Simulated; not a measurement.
# Hf2CCl2 MXene bilayer (AA) in a perpendicular field, part 3 of 4

What dipole does a perpendicular field induce in the Hf2CCl2 MXene bilayer (AA)? A positive field points along +c.

Plane-wave DFT, r2SCAN-D4, built-in PAW.

So far. Step 8 (Single point, field -0.25 V/Å): The dipole is -0.221 e·Å.

## 9. Response, atoms held

This step: plane-wave DFT, r2SCAN-D4, built-in PAW; response to a field along the normal, atoms held.

The dipoles give the slope, and the difference of two potentials shows where the field is screened.

This step gave:

* equivalent conductor thickness p/(ε₀AE): 16.10 Å
* distance between the outer atoms: 14.94 Å

Table of dipole of the cell by applied field:

```
applied field (V/Å)  dipole of the cell (e·Å)
             -0.250                    -0.221
             -0.030                   -0.0265
              0.000                   -3.6e-7
              0.030                    0.0265
              0.150                     0.133
              0.250                     0.221
```

Local field over the applied field, running mean. From the potentials at -0.03 and 0.03 V/Å; running mean over 2.5 Å. The local field over applied field by z:

```
z (Å)  local field over applied field
    5                           0.999
    6                           0.986
    7                           0.874
    8                           0.566
    9                           0.272
   10                           0.135
   11                          0.0845
   12                          0.0101
   13                         -4.0e-4
   14                         0.00105
   15                        -0.00250
   16                        -0.00363
   17                        -0.00353
   18                        -0.00232
   19                          9.9e-4
   20                         -1.5e-4
   21                          0.0125
   22                          0.0885
   23                           0.140
   24                           0.286
   25                           0.588
   26                           0.888
   27                           0.988
   28                           0.999
```

Electrons, planar mean, per unit field. Table of induced electron density by z:

```
z (Å)  induced electron density (e/Å³ per V/Å)
    5                                   4.2e-6
    6                                   5.4e-5
    7                                   6.4e-4
    8                                  0.00353
    9                                   9.8e-4
   10                                  -7.8e-4
   11                                   9.6e-4
   12                                   1.9e-4
   13                                  -2.0e-4
   14                                   4.4e-5
   15                                   2.7e-5
   16                                   1.1e-5
   17                                  -1.3e-5
   18                                  -1.7e-5
   19                                  -6.6e-5
   20                                   1.8e-4
   21                                  -2.1e-4
   22                                 -0.00117
   23                                  0.00102
   24                                 -0.00118
   25                                 -0.00334
   26                                  -5.5e-4
   27                                  -4.6e-5
   28                                  -3.6e-6
```

By hand: between -0.03 and 0.03 V/Å the dipole changes by 0.05308 e·Å, a slope of 0.8847 e·Å²/V. A perfect conductor of thickness t has p = ε₀AEt, so t = 180.95 × 0.8847 / 9.943 = 16.10 Å (e/ε₀ = 180.95 V·Å, A in Å²).

The induced dipole is that of a conductor 16.10 Å thick.

## 10. Relaxing in the field, field 0.1 V/Å

This step: plane-wave DFT, r2SCAN-D4, built-in PAW.

Now the atoms may follow the field. A weak field makes forces of meV/Å to tens of meV/Å, so the force tolerance is set well below the usual one.

input.yaml reads:

```yaml
crystal:
  lattice:
    - [3.3883349735, 0.0, 0.0]
    - [-1.6941674868, 2.9343841636, 0.0]
    - [0.0, 0.0, 32.9363254659]
  atoms:
    - { symbol: Cl, position: [0.3333333333, 0.6666666667, 0.2732545259] }
    - { symbol: Hf, position: [0.6666666667, 0.3333333333, 0.3273069058] }
    - { symbol: C, position: [0.0, 0.0, 0.3625828271] }
    - { symbol: Hf, position: [0.3333333333, 0.6666666667, 0.3978679614] }
    - { symbol: Cl, position: [0.6666666667, 0.3333333333, 0.4518669728] }
    - { symbol: Cl, position: [0.3333333333, 0.6666666667, 0.5481330272] }
    - { symbol: Hf, position: [0.6666666667, 0.3333333333, 0.6021320386] }
    - { symbol: C, position: [0.0, 0.0, 0.6374171729] }
    - { symbol: Hf, position: [0.3333333333, 0.6666666667, 0.6726930942] }
    - { symbol: Cl, position: [0.6666666667, 0.3333333333, 0.7267454741] }
kpoints:
  mp_grid: { grid: [12, 12, 1] }
hamiltonian:
  xc: r2scan
  dispersion: d4
scf:
  occupations: { method: fermi_dirac, width: 0.05 }
  convergence: { dr2_threshold: 1.0e-10 }
efield:
  axis: 3
  dipole_correction: true
  ramp_position: 0.9611
  ramp_width: 0.0777
  amplitude: 0.1
relax:
  f_tol: 0.001
  max_steps: 60
output:
  write_potential: true
  write_density: true
  volumetric_format: npy
```

Launch:

```
$ dft run input.yaml --threads 4 --pin off --max-ram 12288MiB --backend cpu --events-out ev --progress --plain --runs-dir out
```

Numbers of over 12 decimals in the logs are rounded to 6 here.

What it wrote:

```text
[...]
Crystal: 10 atoms, lattice volume = 327.475 Å³
Basis set: ecut = 500 eV, 8305 PW (Γ), exchange–correlation on 100×100×972 points (64 copies of the dense FFT grid, shifted against one another)
Bands: 84, of which v1, the nominal top of the filled ones, is band 70 counted from 1 (69 counted from 0)
Symmetry: 6 space group operations
k-points: 19 of 144 (time reversal used)
[...]
SCF iter   1: F=—  HF=-67787.217197 eV  |F-HF|=—  |Δ(HF+E_count)|=         —  Δρ=8.52e-3  dr2=1.05e1  dr2_τ=4.23e-1  ethr=1.77e-3  p=0.000 e·Å  D=5.62e-8 V/Å  ΔV_dip=-0.00 eV  dr2_dipole=6.16e0  V_vac-E_F(+/−)=5.92/2.95 eV  ⟨swp⟩=6.6  Hψ=6457  notcnv=0  defer=33
[...]
SCF iter  13: F=-67787.112878 eV  HF=-67787.112878 eV  |F-HF|=1.89e-10  |Δ(HF+E_count)|=  5.09e-10  Δρ=1.28e-7  dr2=5.32e-11  dr2_τ=6.07e-12  ethr=1.00e-12  p=0.088 e·Å  D=4.86e-2 V/Å  ΔV_dip=-1.60 eV  dr2_dipole=2.66e-13  V_vac-E_F(+/−)=4.51/3.14 eV  ⟨swp⟩=7.9  Hψ=9926  notcnv=0
SCF 1 converged in 13 iterations: F = -67787.112878 eV  dr2 = 5.32e-11
[...]
relax step   1: F+E_penalty+E_count = -67787.11287776 eV  Δ(F+E_penalty+E_count) = +0.000e0 eV  max|allowed force component| = 3.056e-2 eV/Å  Δτ_max = 0.0000 Å  (13 SCF iters, accepted)
[...]
SCF iter   9: F=-67787.112861 eV  HF=-67787.112861 eV  |F-HF|=1.31e-10  |Δ(HF+E_count)|=  4.37e-11  Δρ=5.63e-8  dr2=1.16e-11  dr2_τ=2.65e-12  ethr=1.00e-12  p=0.090 e·Å  D=4.97e-2 V/Å  ΔV_dip=-1.64 eV  dr2_dipole=4.74e-13  V_vac-E_F(+/−)=4.49/3.16 eV  ⟨swp⟩=7.2  Hψ=9010  notcnv=0
SCF 2 converged in 9 iterations: F = -67787.112861 eV  dr2 = 1.16e-11
relax step   2: F+E_penalty+E_count = -67787.11286060 eV  Δ(F+E_penalty+E_count) = +1.716e-5 eV  max|allowed force component| = 3.943e-2 eV/Å  Δτ_max = 0.0027 Å  (9 SCF iters, rejected (line search))
SCF iter   1: F=—  HF=-67787.112406 eV  |F-HF|=—  |Δ(HF+E_count)|=         —  Δρ=7.63e-5  dr2=2.34e-4  dr2_τ=3.42e-4  ethr=1.22e-6  p=0.090 e·Å  D=4.97e-2 V/Å  ΔV_dip=-1.64 eV  dr2_dipole=1.58e-4  V_vac-E_F(+/−)=4.49/3.16 eV  ⟨swp⟩=2.0  Hψ=2145  notcnv=0  defer=110
[...]
SCF iter   8: F=-67787.112925 eV  HF=-67787.112925 eV  |F-HF|=1.75e-10  |Δ(HF+E_count)|=  1.60e-10  Δρ=7.13e-8  dr2=4.21e-11  dr2_τ=2.63e-12  ethr=1.00e-12  p=0.089 e·Å  D=4.91e-2 V/Å  ΔV_dip=-1.62 eV  dr2_dipole=1.76e-11  V_vac-E_F(+/−)=4.50/3.15 eV  ⟨swp⟩=8.0  Hψ=10039  notcnv=0
SCF 3 converged in 8 iterations: F = -67787.112925 eV  dr2 = 4.21e-11
relax step   3: F+E_penalty+E_count = -67787.11292530 eV  Δ(F+E_penalty+E_count) = -4.754e-5 eV  max|allowed force component| = 2.675e-3 eV/Å  Δτ_max = 0.0014 Å  (8 SCF iters, accepted)
[...]
relax step   4: F+E_penalty+E_count = -67787.11292589 eV  Δ(F+E_penalty+E_count) = -5.889e-7 eV  max|allowed force component| = 1.551e-3 eV/Å  Δτ_max = 0.0005 Å  (7 SCF iters, accepted)
SCF iter   1: F=—  HF=-67787.112925 eV  |F-HF|=—  |Δ(HF+E_count)|=         —  Δρ=7.29e-6  dr2=4.13e-7  dr2_τ=2.52e-6  ethr=1.70e-9  p=0.089 e·Å  D=4.92e-2 V/Å  ΔV_dip=-1.62 eV  dr2_dipole=7.57e-8  V_vac-E_F(+/−)=4.50/3.15 eV  ⟨swp⟩=2.0  Hψ=3313  notcnv=0  defer=110
[...]
SCF iter   6: F=-67787.112926 eV  HF=-67787.112926 eV  |F-HF|=1.46e-10  |Δ(HF+E_count)|=    0.00e0  Δρ=5.23e-8  dr2=9.33e-12  dr2_τ=9.44e-13  ethr=1.00e-12  p=0.089 e·Å  D=4.92e-2 V/Å  ΔV_dip=-1.62 eV  dr2_dipole=1.27e-13  V_vac-E_F(+/−)=4.50/3.15 eV  ⟨swp⟩=7.3  Hψ=9187  notcnv=0
SCF 5 converged in 6 iterations: F = -67787.112926 eV  dr2 = 9.33e-12
relax step   5: F+E_penalty+E_count = -67787.11292606 eV  Δ(F+E_penalty+E_count) = -1.766e-7 eV  max|allowed force component| = 4.504e-4 eV/Å  Δτ_max = 0.0001 Å  (6 SCF iters, accepted)
[...]
the band table was solved once a step of the walk had ended and its energy, with any forces and stress, was formed, with the checks that follow a solve (8478 applications of the Hamiltonian). They found nothing against the state; the energy, forces and stress were not computed again (output.eigenvalues in the input reference)
[...]
SCF iter   2: F=-67787.112926 eV  HF=-67787.112926 eV  |F-HF|=2.91e-11  |Δ(HF+E_count)|=  1.31e-10  Δρ=4.83e-8  dr2=2.07e-11  dr2_τ=1.31e-12  ethr=1.00e-12  p=0.089 e·Å  D=4.92e-2 V/Å  ΔV_dip=-1.62 eV  dr2_dipole=7.90e-14  V_vac-E_F(+/−)=4.50/3.15 eV  ⟨swp⟩=7.1  Hψ=9069  notcnv=0
SCF 6 converged in 2 iterations: F = -67787.112926 eV  dr2 = 2.07e-11
[...]
SCF converged after 2 iterations
Free energy (F): -67787.112926 eV
[...]
Internal energy: -67787.100742 eV  (E = F + TS)
E sigma→0 (E₀):  -67787.106834 eV
Entropy (-TS):   -0.012184 eV (-1.218 meV/atom)
Fermi energy:    6.063930 eV
Dipole field:    D = 0.049164 V/Å  (p = 0.088974 e·Å, saw-weighted, corrected)
Work function:   not extracted (applied field tilts the vacuum); planar V_es + V_field profile in the machine report
[...]
--- Forces (eV/Å), atoms counted from 1 ---
  atom   1  Cl    -0.00000000    -0.00000000     0.00024063
  atom   2  Hf     0.00000000     0.00000000    -0.00022597
  atom   3  C     -0.00000000    -0.00000000    -0.00041591
  atom   4  Hf    -0.00000000    -0.00000000     0.00044793
  atom   5  Cl     0.00000000     0.00000000    -0.00002090
  atom   6  Cl    -0.00000000     0.00000000     0.00002089
  atom   7  Hf     0.00000000     0.00000000     0.00028220
  atom   8  C     -0.00000000     0.00000000    -0.00042827
  atom   9  Hf    -0.00000000    -0.00000000    -0.00005976
  atom  10  Cl     0.00000000     0.00000000     0.00016168
  max |Σ_I F_I| component: 2.53e-6 eV/Å
--- Band table (eV; the first three rows and the last of 19) ---
  k-point 0: bands = [... 66 lower, 2.7575, 2.7575, 6.0940, 6.0940, 6.1072, 6.1072, 6.8546, 6.8770, ... 10 higher]
  k-point 1: bands = [... 66 lower, 2.6544, 2.6810, 5.8418, 5.8557, 6.2618, 6.2757, 6.8956, 6.9328, ... 10 higher]
  k-point 2: bands = [... 66 lower, 2.5174, 2.5414, 5.2440, 5.2667, 6.7204, 6.7357, 7.0151, 7.0883, ... 10 higher]
  k-point 18: bands = [... 66 lower, 2.4294, 2.4414, 6.6077, 6.7071, 7.0005, 7.0034, 7.0197, 7.0281, ... 10 higher]
--- Relaxed structure (5 steps of the walk, 4 accepted, 0 SCFs on fresh bases) ---
  F+E_penalty+E_count = -67787.11292606 eV   max|allowed force component| = 4.504e-4 eV/Å
  atoms:
    - { symbol: Cl, position: [0.333333, 0.666667, 0.273197] }
    - { symbol: Hf, position: [0.666667, 0.333333, 0.327318] }
    - { symbol: C, position: [0, 0, 0.362573] }
    - { symbol: Hf, position: [0.333333, 0.666667, 0.397863] }
    - { symbol: Cl, position: [0.666667, 0.333333, 0.451857] }
    - { symbol: Cl, position: [0.333333, 0.666667, 0.548141] }
    - { symbol: Hf, position: [0.666667, 0.333333, 0.602150] }
    - { symbol: C, position: [0, 0, 0.637435] }
    - { symbol: Hf, position: [0.333333, 0.666667, 0.672738] }
    - { symbol: Cl, position: [0.666667, 0.333333, 0.726727] }
```

Elapsed: 2.6 min, on 4 threads of Arm Neoverse V1, shared host; peak memory 1.9 GiB.

Hardly anything moved in the relaxation; the energy changed by under 0.2 meV an atom.

This step gave:

- energy at zero smearing: -67787.1068 eV
- dipole along the normal: 0.08897 e·Å

The relaxation took 5 steps and lowered the energy by 4.8e-5 eV; the largest force on the free atoms ends at 4.5e-4 eV/Å.

The dipole is 0.0890 e·Å.

## 11. Field on, atoms free, field -0.1 V/Å

The opposite sign, again from the field-free geometry; the difference of the two cancels what relaxes without a field.

input.yaml, as its differences from that of step 10:

```diff
@@ -29,3 +29,3 @@
   ramp_width: 0.0777
-  amplitude: 0.1
+  amplitude: -0.1
 relax:
```

What it wrote:

```text
[...]
Crystal: 10 atoms, lattice volume = 327.475 Å³
Basis set: ecut = 500 eV, 8305 PW (Γ), exchange–correlation on 100×100×972 points (64 copies of the dense FFT grid, shifted against one another)
Bands: 84, of which v1, the nominal top of the filled ones, is band 70 counted from 1 (69 counted from 0)
Symmetry: 6 space group operations
k-points: 19 of 144 (time reversal used)
[...]
- { symbol: C, position: [0, 0, 0.362565] }
    - { symbol: Hf, position: [0.333333, 0.666667, 0.397850] }
    - { symbol: Cl, position: [0.666667, 0.333333, 0.451859] }
    - { symbol: Cl, position: [0.333333, 0.666667, 0.548143] }
    - { symbol: Hf, position: [0.666667, 0.333333, 0.602137] }
    - { symbol: C, position: [0, 0, 0.637427] }
    - { symbol: Hf, position: [0.333333, 0.666667, 0.672682] }
    - { symbol: Cl, position: [0.666667, 0.333333, 0.726803] }
[key lines of the parts left out:]
SCF converged after 2 iterations
Free energy (F): -67787.112926 eV
Fermi energy:    6.063763 eV
Dipole field:    D = -0.049164 V/Å  (p = -0.088974 e·Å, saw-weighted, corrected)
```

It took 2.6 min on 4 threads; peak memory 1.9 GiB; 10 min of CPU time.

No atom moved by 0.005 Å in the relaxation.

This step gave:

| Quantity | Value |
| --- | --- |
| dipole along the normal | -0.08897 e·Å |

The relaxation took 5 steps and lowered the energy by 4.8e-5 eV; the largest force on the free atoms ends at 4.5e-4 eV/Å.

The dipole is -0.0890 e·Å.

## 12. Response, atoms relaxed

This step: plane-wave DFT, r2SCAN-D4, built-in PAW; response to a field along the normal, atoms relaxed.

The same analysis on the two relaxed runs holds the ionic part too; their mesh is coarser, so small differences from the held value can come from that.

This step gave:

```yaml
equivalent_conductor_thickness_p_eps_0ae: 16.19 Å
```

Table of dipole of the cell by applied field:

```
applied field (V/Å)  dipole of the cell (e·Å)
            -0.1000                   -0.0890
             0.1000                    0.0890
```

Local field over the applied field, running mean. From the potentials at -0.1 and 0.1 V/Å; running mean over 2.5 Å. Table of local field over applied field by z:

```
z (Å)  local field over applied field
    5                           0.999
    6                           0.984
    7                           0.813
    8                           0.623
    9                           0.317
   10                          0.0956
   11                         -0.0408
   12                         0.00420
   13                          0.0296
   14                          8.0e-4
   15                          0.0206
   16                          0.0194
   17                          0.0199
   18                          0.0194
   19                         -1.2e-4
   20                          0.0346
   21                         0.00160
   22                         -0.0442
   23                           0.117
   24                           0.337
   25                           0.633
   26                           0.837
   27                           0.986
   28                           0.999
```

The induced electron density oscillates, so the rows of the table below give means over windows of 2.51 Å about each position, cut where the curve ends. Its maxima inside the range that stand out by 2 % of the span (Å: e/Å³ per V/Å): 8.4: 0.0111, 11.1: 0.0427, 13.4: 0.0105, 20.2: 0.00966, 22.5: 0.0429. Its minima: 10.4: -0.0429, 12.7: -0.00966, 19.5: -0.0105, 21.8: -0.0427, 24.5: -0.0111.

Electrons, planar mean, per unit field. The induced electron density by z; means over each step:

```
z (Å)  induced electron density (e/Å³ per V/Å)
 5.32                                   4.0e-5
 7.83                                  0.00414
10.34                                 -0.00331
12.85                                  0.00124
15.36                                   2.9e-5
17.87                                  -3.5e-4
20.38                                 -0.00335
22.89                                  0.00555
25.40                                 -0.00397
27.91                                  -2.2e-5
```

The induced dipole is that of a conductor 16.19 Å thick.

(Part 3 of 4 ends here.)

[Logs are printed without paths, hosts, clocks, repeated set-up lines and the standing remarks that a program may print on its own settings, such as how far it seeks lower states.]

[Hosts, paths, dates, database ids (printed as entryN), source tags and the programs' standing remarks are cut or masked in the printed files.]

[Maps of the electrostatic potential energy from the program leave out the sawtooth potential of an applied field or a dipole correction, so their vacuum need not be flat; planar profiles and work functions include it.]
